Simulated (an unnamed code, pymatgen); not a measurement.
# An unknown phase: cell and symmetry from its lines

The list is the powder pattern of one crystalline phase, taken with Cu Kα1 X-rays, λ = 1.54056 Å. Its formula is CdCu2Si2.

The pattern is calculated, not measured: kinematic powder X-ray diffraction, neutral independent atoms without anomalous dispersion, Lorentz-polarisation factor of an unpolarised beam without monochromator (pymatgen; isotropic B of 0.9 Å² (Cd), 1.08 Å² (Cu) and 0.98 Å² (Si)). Listed are lines of intensity 1 or more between 10° and 80°.

| 2θ (°) | d (Å) | I |
| --- | --- | --- |
| 24.495 | 3.6310 | 22.8 |
| 32.501 | 2.7526 | 1.3 |
| 35.272 | 2.5424 | 37.2 |
| 35.625 | 2.5181 | 16.4 |
| 37.194 | 2.4154 | 100.0 |
| 46.625 | 1.9464 | 34.6 |
| 48.987 | 1.8579 | 3.5 |
| 51.004 | 1.7891 | 14.8 |
| 53.362 | 1.7155 | 4.9 |
| 59.789 | 1.5455 | 13.4 |
| 60.025 | 1.5400 | 11.6 |
| 65.020 | 1.4332 | 11.9 |
| 68.066 | 1.3763 | 9.2 |
| 69.602 | 1.3497 | 1.7 |
| 71.577 | 1.3172 | 9.2 |
| 75.440 | 1.2590 | 3.0 |
| 79.050 | 1.2103 | 2.6 |
| 79.258 | 1.2077 | 4.2 |

**Task.** Index the lines, give the cell and say what the absences tell of the space group.

A cell with tetragonal axes accounts for every line: 1/d² = (h² + k²)/a² + l²/c². Least squares over the listed lines gives 1/a² = 0.065990 and 1/c² = 0.009857 Å⁻².

```
2θ (°)  1/d² obs  hkl  1/d² calc
24.495   0.07585  101    0.07585
32.501   0.13198  110    0.13198
35.272   0.15470  103    0.15470
35.625   0.15771  004    0.15771
37.194   0.17141  112    0.17141
46.625   0.26396  200    0.26396
48.987   0.28969  114    0.28969
51.004   0.31242  105    0.31242
53.362   0.33981  211    0.33981
59.789   0.41867  213    0.41866
60.025   0.42167  204    0.42167
65.020   0.48683  116    0.48683
68.066   0.52792  220    0.52792
69.602   0.54899  107    0.54898
71.577   0.57638  215    0.57638
75.440   0.63085  008    0.63085
79.050   0.68263  303    0.68262
79.258   0.68563  224    0.68563
```

Cell: a = 3.8928 Å, c = 10.0723 Å; volume 152.6 Å³.

All indices obey h+k+l=2n, so the lattice is body-centred (I). The space group sets no further condition on zones or rows. Absences alone leave I4, I-4, I4/m, I422, I4mm, I-4m2, I-42m and I4/mmm; intensities must choose among them. The listed lines don't settle it: they also obey conditions that the true group lacks (for one, 00l: l=4n), since the lines that break them are weak, overlapped or out of range. Groups such as I4_1 and I4_122, each with conditions of its own, can't be excluded from this list.

In the model, 2 formula units of CdCu2Si2 fill the cell, 15.3 Å³ a site, density 6.43 g/cm³.

Structure used (CdCu2Si2, I4/mmm (no. 139)):

```csv
site,atom,x,y,z
2a,Cd,0,0,0
4d,Cu,1/2,0,1/4
4e,Si,1/2,1/2,0.1147
```

The structure is made up (other elements in a known structure type) and was relaxed with DFT (PBEsol) in that symmetry; it need not be stable.

Wall times of the underlying runs (CdCu2Si2), all on 4 threads of Arm Neoverse V1, shared host:

| program | run | level | atoms | k-mesh | cutoff | wall time |
| --- | --- | --- | --- | --- | --- | --- |
| pymatgen | X-ray powder pattern | – | – | – | – | 1.5 s |
| unnamed code | cell relaxation | PBEsol, spin-polarised | 5 | 9×9×9 | 420 eV | 58 s |

[Logs are printed without paths, hosts, clocks, repeated set-up lines and the standing remarks that a program may print on its own settings, such as how far it seeks lower states.]

[A formula made up here can match a known compound.]
